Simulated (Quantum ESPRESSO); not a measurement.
# Band extrema and thermoelectric coefficients of GeBr2 (invented, CdI2 type)

Aim: where do the bands of GeBr2 (invented, CdI2 type) have their extrema, how heavy are electrons and holes, and what Seebeck coefficient follows?

Program: Quantum ESPRESSO 7.5. Level of theory: DFT LDA, scalar-relativistic, plane waves, PseudoDojo norm-conserving pseudopotentials. Results are calculated unless marked as measured.

## (1) Starting point

The structure is trigonal, space group P-3m1 (No. 164). The conventional cell has a = 3.804 Å, b = 3.804 Å, c = 6.406 Å, α = 90.00°, β = 90.00°, γ = 120.00°. Nearest to Ge lie 6 Br at 2.69 Å. Nearest to Br lie 3 Ge at 2.69 Å. Farther neighbours and most contacts between anions are not listed.

## (2) A first look on a coarse mesh

A coarse mesh with broad smearing shows cheaply whether there is a gap and how far the cell is from rest. The later settings follow from it.

File probe.in:

```
&CONTROL
  calculation = 'scf'
  prefix      = 'x'
  outdir      = './tmp'
  pseudo_dir  = './pseudo'
  tprnfor     = .true.
  tstress     = .true.
  verbosity   = 'high'
/
&SYSTEM
  ibrav       = 0
  nat         = 3
  ntyp        = 2
  ecutwfc     = 78.0
  occupations = 'smearing'
  smearing    = 'gaussian'
  degauss     = 0.01
/
&ELECTRONS
  conv_thr         = 1.0d-07
  mixing_beta      = 0.7
  electron_maxstep = 100
/
ATOMIC_SPECIES
 Ge     72.6300  Ge.upf
 Br     79.9040  Br.upf
CELL_PARAMETERS angstrom
     3.804231260    0.000000000    0.000000000
    -1.902115630    3.294560913    0.000000000
     0.000000000    0.000000000    6.406140000
ATOMIC_POSITIONS crystal
 Ge     0.000000000   0.000000000   0.000000000
 Br     0.333333333   0.666666667   0.242435000
 Br     0.666666667   0.333333333   0.757565000
K_POINTS automatic
 6 6 4 0 0 0
```

Run with:

```console
> OMP_NUM_THREADS=1 mpirun -n 4 pw.x -nk 4 -in probe.in > probe.out
```

Output:

```text
Program PWSCF v.7.5

     This program is part of the open-source Quantum ESPRESSO suite
     for quantum simulation of materials; please cite
         "P. Giannozzi et al., J. Phys.:Condens. Matter 21 395502 (2009);
         "P. Giannozzi et al., J. Phys.:Condens. Matter 29 465901 (2017);
         "P. Giannozzi et al., J. Chem. Phys. 152 154105 (2020);
     in publications or presentations arising from this work. More details at

     Message from routine setup:
     using ibrav=0 with symmetry is DISCOURAGED, use correct ibrav instead

     G-vector sticks info
     --------------------
     sticks:   dense  smooth     PW     G-vecs:    dense   smooth      PW
     Sum        1111    1111    313                50427    50427    7741

     Using Slab Decomposition

     bravais-lattice index     =            0
     lattice parameter (alat)  =       7.1890  a.u.
     unit-cell volume          =     541.8231 (a.u.)^3
     number of atoms/cell      =            3
     number of atomic types    =            2
     number of electrons       =        28.00
     number of Kohn-Sham states=           18
     kinetic-energy cutoff     =      78.0000  Ry
     charge density cutoff     =     312.0000  Ry
     scf convergence threshold =      1.0E-07
     mixing beta               =       0.7000
     number of iterations used =            8  plain     mixing
     Exchange-correlation= SLA  PW   NOGX NOGC
                           (   1   4   0   0   0   0   0)

     celldm(1)=   7.188955  celldm(2)=   0.000000  celldm(3)=   0.000000
     celldm(4)=   0.000000  celldm(5)=   0.000000  celldm(6)=   0.000000

     crystal axes: (cart. coord. in units of alat)
               a(1) = (   1.000000   0.000000   0.000000 )
               a(2) = (  -0.500000   0.866025   0.000000 )
               a(3) = (   0.000000   0.000000   1.683951 )

     reciprocal axes: (cart. coord. in units 2 pi/alat)
               b(1) = (  1.000000  0.577350 -0.000000 )
               b(2) = (  0.000000  1.154701  0.000000 )
               b(3) = (  0.000000 -0.000000  0.593841 )

     PseudoPot. # 1 for Ge read from file:
     ./pseudo/Ge.upf
     Pseudo is Norm-conserving + core correction, Zval = 14.0
     Using radial grid of 1524 points,  6 beta functions with:
                l(1) =   0
                l(2) =   0
                l(3) =   1
                l(4) =   1
                l(5) =   2
                l(6) =   2

     PseudoPot. # 2 for Br read from file:
     ./pseudo/Br.upf
     Pseudo is Norm-conserving + core correction, Zval =  7.0
     Using radial grid of 1084 points,  6 beta functions with:
                l(1) =   0
                l(2) =   0
                l(3) =   1
                l(4) =   1
                l(5) =   2
                l(6) =   2

     atomic species   valence    mass     pseudopotential
     Ge               14.00    72.63000     Ge( 1.00)
     Br                7.00    79.90400     Br( 1.00)

     12 Sym. Ops., with inversion, found

                                    s                        frac. trans.

      isym =  1     identity

 cryst.   s( 1) = (     1          0          0      )
                  (     0          1          0      )
                  (     0          0          1      )

 cart.    s( 1) = (  1.0000000  0.0000000  0.0000000 )
                  (  0.0000000  1.0000000  0.0000000 )
                  (  0.0000000  0.0000000  1.0000000 )

      isym =  2     180 deg rotation - cart. axis [1,0,0]

 cryst.   s( 2) = (     1          0          0      )
                  (    -1         -1          0      )
                  (     0          0         -1      )

 cart.    s( 2) = (  1.0000000  0.0000000  0.0000000 )
                  (  0.0000000 -1.0000000  0.0000000 )
                  (  0.0000000  0.0000000 -1.0000000 )

      isym =  3     120 deg rotation - cryst. axis [0,0,1]

 cryst.   s( 3) = (     0          1          0      )
                  (    -1         -1          0      )
                  (     0          0          1      )

 cart.    s( 3) = ( -0.5000000 -0.8660254  0.0000000 )
                  (  0.8660254 -0.5000000  0.0000000 )
                  (  0.0000000  0.0000000  1.0000000 )

      isym =  4     120 deg rotation - cryst. axis [0,0,-1]

 cryst.   s( 4) = (    -1         -1          0      )
                  (     1          0          0      )
                  (     0          0          1      )

 cart.    s( 4) = ( -0.5000000  0.8660254  0.0000000 )
                  ( -0.8660254 -0.5000000  0.0000000 )
                  (  0.0000000  0.0000000  1.0000000 )

      isym =  5     180 deg rotation - cryst. axis [0,1,0]

 cryst.   s( 5) = (    -1         -1          0      )
[...]
cart.    s( 5) = ( -0.5000000 -0.8660254  0.0000000 )
[...]
isym =  6     180 deg rotation - cryst. axis [1,1,0]

 cryst.   s( 6) = (     0          1          0      )
[...]
cart.    s( 6) = ( -0.5000000  0.8660254  0.0000000 )
[...]
isym =  7     inversion

 cryst.   s( 7) = (    -1          0          0      )
[...]
cart.    s( 7) = ( -1.0000000  0.0000000  0.0000000 )
[...]
isym =  8     inv. 180 deg rotation - cart. axis [1,0,0]

 cryst.   s( 8) = (    -1          0          0      )
[...]
cart.    s( 8) = ( -1.0000000  0.0000000  0.0000000 )
[...]
isym =  9     inv. 120 deg rotation - cryst. axis [0,0,1]

 cryst.   s( 9) = (     0         -1          0      )
[...]
cart.    s( 9) = (  0.5000000  0.8660254  0.0000000 )
[...]
isym = 10     inv. 120 deg rotation - cryst. axis [0,0,-1]

 cryst.   s(10) = (     1          1          0      )
[...]
cart.    s(10) = (  0.5000000 -0.8660254  0.0000000 )
[...]
isym = 11     inv. 180 deg rotation - cryst. axis [0,1,0]

 cryst.   s(11) = (     1          1          0      )
                  (     0         -1          0      )
                  (     0          0          1      )

 cart.    s(11) = (  0.5000000  0.8660254  0.0000000 )
                  (  0.8660254 -0.5000000  0.0000000 )
                  (  0.0000000  0.0000000  1.0000000 )

      isym = 12     inv. 180 deg rotation - cryst. axis [1,1,0]

 cryst.   s(12) = (     0         -1          0      )
                  (    -1          0          0      )
                  (     0          0          1      )

 cart.    s(12) = (  0.5000000 -0.8660254  0.0000000 )
[...]
k = 0.0000-0.5774 0.0000 (  6300 PWs)   bands (ev):

[...]
occupation numbers
[...]
k = 0.0000-0.5774 0.1485 (  6304 PWs)   bands (ev):

[...]
occupation numbers
[...]
k = 0.0000-0.5774-0.2969 (  6304 PWs)   bands (ev):

[...]
occupation numbers
[...]
k = 0.1667 0.2887 0.0000 (  6278 PWs)   bands (ev):

[...]
occupation numbers
[...]
k = 0.1667 0.2887 0.1485 (  6294 PWs)   bands (ev):

[...]
occupation numbers
[...]
k = 0.1667 0.2887-0.2969 (  6294 PWs)   bands (ev):

[...]
occupation numbers
[...]
k = 0.1667 0.4811 0.0000 (  6312 PWs)   bands (ev):

[...]
occupation numbers
[...]
k = 0.1667 0.4811 0.1485 (  6313 PWs)   bands (ev):

[...]
occupation numbers
[...]
k = 0.1667 0.4811-0.2969 (  6304 PWs)   bands (ev):

[...]
occupation numbers
[...]
k = 0.3333 0.5774 0.0000 (  6318 PWs)   bands (ev):

[...]
occupation numbers
[...]
k = 0.3333 0.5774 0.1485 (  6321 PWs)   bands (ev):

[...]
occupation numbers
[...]
k = 0.3333 0.5774-0.2969 (  6348 PWs)   bands (ev):

[...]
9.6546  12.7042

     occupation numbers
[...]
0.0000   0.0000

          k = 0.0000 0.1925-0.1485 (  6285 PWs)   bands (ev):

[...]
8.6225  11.7660

     occupation numbers
[...]
0.0000   0.0000

          k = 0.0000 0.3849-0.1485 (  6293 PWs)   bands (ev):

   -19.2790 -19.2673 -19.2645 -19.2587 -19.2585 -10.1431  -9.6856  -2.9021
     0.0752   1.3936   1.8253   2.9255   3.0761   4.4718   7.7521   9.0399
     9.0784  10.7282

     occupation numbers
     1.0000   1.0000   1.0000   1.0000   1.0000   1.0000   1.0000   1.0000
     1.0000   1.0000   1.0000   1.0000   1.0000   1.0000   0.0000   0.0000
     0.0000   0.0000

          k =-0.1667 0.4811-0.1485 (  6313 PWs)   bands (ev):

   -19.2790 -19.2693 -19.2637 -19.2590 -19.2569  -9.8686  -9.6229  -3.1703
    -0.0579   0.9805   1.2920   2.4525   2.8616   4.5877   8.3877   9.2001
     9.3580  11.0952

     occupation numbers
     1.0000   1.0000   1.0000   1.0000   1.0000   1.0000   1.0000   1.0000
     1.0000   1.0000   1.0000   1.0000   1.0000   1.0000   0.0000   0.0000
     0.0000   0.0000

     the Fermi energy is     5.9303 ev

!    total energy              =    -241.71286536 Ry
     estimated scf accuracy    <          8.2E-09 Ry
     smearing contrib. (-TS)   =      -0.00000000 Ry
     internal energy E=F+TS    =    -241.71286536 Ry

     The total energy is F=E-TS. E is the sum of the following terms:
     one-electron contribution =    -140.36164585 Ry
     hartree contribution      =      84.24807505 Ry
     xc contribution           =     -63.60830096 Ry
     ewald contribution        =    -121.99099360 Ry

     convergence has been achieved in   7 iterations

     Forces acting on atoms (cartesian axes, Ry/au):

     atom    1 type  1   force =     0.00000000    0.00000000    0.00000000
     atom    2 type  2   force =     0.00000000   -0.00000000    0.02552818
     atom    3 type  2   force =    -0.00000000   -0.00000000   -0.02552818
     The non-local contrib.  to forces
     atom    1 type  1   force =    -0.00000000    0.00000000    0.00000000
     atom    2 type  2   force =     0.00000000    0.00000000   -0.14813978
     atom    3 type  2   force =     0.00000000    0.00000000    0.14813978
     The ionic contribution  to forces
     atom    1 type  1   force =    -0.00000000   -0.00000000    0.00000000
     atom    2 type  2   force =     0.00000001   -0.00000000   11.01073917
     atom    3 type  2   force =    -0.00000001    0.00000000  -11.01073917
     The local contribution  to forces
     atom    1 type  1   force =     0.00000000    0.00000000    0.00000000
     atom    2 type  2   force =     0.00000001   -0.00000001  -10.84134774
     atom    3 type  2   force =    -0.00000001    0.00000001   10.84134774
     The core correction contribution to forces
     atom    1 type  1   force =     0.00000000    0.00000000    0.00000000
     atom    2 type  2   force =    -0.00000000    0.00000000    0.00437913
     atom    3 type  2   force =     0.00000000   -0.00000000   -0.00437913
     The Hubbard contrib.    to forces
     atom    1 type  1   force =     0.00000000    0.00000000    0.00000000
     atom    2 type  2   force =     0.00000000    0.00000000    0.00000000
     atom    3 type  2   force =     0.00000000    0.00000000    0.00000000
     The SCF correction term to forces
     atom    1 type  1   force =     0.00000000    0.00000000    0.00000000
     atom    2 type  2   force =     0.00000000   -0.00000000   -0.00010258
     atom    3 type  2   force =    -0.00000000    0.00000000    0.00010258

     Total force =     0.036102     Total SCF correction =     0.000145

     Computing stress (Cartesian axis) and pressure

          total   stress  (Ry/bohr**3)                   (kbar)     P=       37.87
   0.00027854  -0.00000000   0.00000000           40.97       -0.00        0.00
   0.00000000   0.00027854   0.00000000            0.00       40.97        0.00
   0.00000000   0.00000000   0.00021527            0.00        0.00       31.67

     kinetic stress (kbar)  27424.08      0.00      0.00
                                0.00  27424.08      0.00
                                0.00      0.00  27429.66

     local   stress (kbar) -14886.46      0.00     -0.00
                                0.00 -14886.46      0.00
                               -0.00      0.00  14772.28

     nonloc. stress (kbar) -15013.79     -0.00      0.00
                               -0.00 -15013.79      0.00
                                0.00      0.00 -15022.57

     hartree stress (kbar)  12147.11     -0.00      0.00
                               -0.00  12147.11      0.00
                                0.00      0.00  -1420.85

     exc-cor stress (kbar)   5424.10      0.00      0.00
                                0.00   5424.10      0.00
                                0.00      0.00   5424.10

     corecor stress (kbar)  -9379.74      0.00     -0.00
                                0.00  -9379.74      0.00
                               -0.00      0.00  -9379.03

     ewald   stress (kbar)  -5674.33     -0.00      0.00
                               -0.00  -5674.33     -0.00
                                0.00     -0.00 -21771.93

     hubbard stress (kbar)      0.00      0.00      0.00
                                0.00      0.00      0.00
                                0.00      0.00      0.00

     DFT-D   stress (kbar)      0.00      0.00      0.00
[...]
XDM     stress (kbar)      0.00      0.00      0.00
[...]
dft-nl  stress (kbar)      0.00      0.00      0.00
                                0.00      0.00      0.00
                                0.00      0.00      0.00

     TS-vdW  stress (kbar)      0.00      0.00      0.00
                                0.00      0.00      0.00
                                0.00      0.00      0.00

     MDB     stress (kbar)      0.00      0.00      0.00
                                0.00      0.00      0.00
                                0.00      0.00      0.00

     3D-RISM stress (kbar)      0.00      0.00      0.00
                                0.00      0.00      0.00
                                0.00      0.00      0.00

     Writing all to output data dir ./tmp/x.save/ :
     XML data file, charge density, pseudopotentials, collected wavefunctions

   JOB DONE.
```

The job ended after 9.1 s (4 MPI ranks of Arm Neoverse V2, shared host; peak memory 0.09 GiB; 36 s of CPU time).

Numbers from this step:

```
free energy                  : -3288.6711 eV
energy per atom              : -1096.2237 eV
volume per atom              : 26.76 Å³
pressure                     : 3.787 GPa
gap on the ground-state mesh : 1.886 eV
```

Force by atom:

| atom | x (eV/Å) | y (eV/Å) | z (eV/Å) | size |
| --- | --- | --- | --- | --- |
| Ge1 | 0.000 | 0.000 | 0.000 | 0.000 |
| Br2 | 0.000 | 0.000 | 0.656 | 0.656 |
| Br3 | 0.000 | 0.000 | -0.656 | 0.656 |

The cell starts compressed (3.8 GPa), and the mesh shows a gap of 1.89 eV.

(Continued in part 2 of 7.)

[Launcher and loader lines and one remark on files are left out of these logs.]

[Logs are printed without paths, hosts, clocks, repeated set-up lines and the standing remarks that a program may print on its own settings, such as how far it seeks lower states.]

[Hosts, paths, dates, database ids (printed as entryN), source tags and the programs' standing remarks are cut or masked in the printed files.]
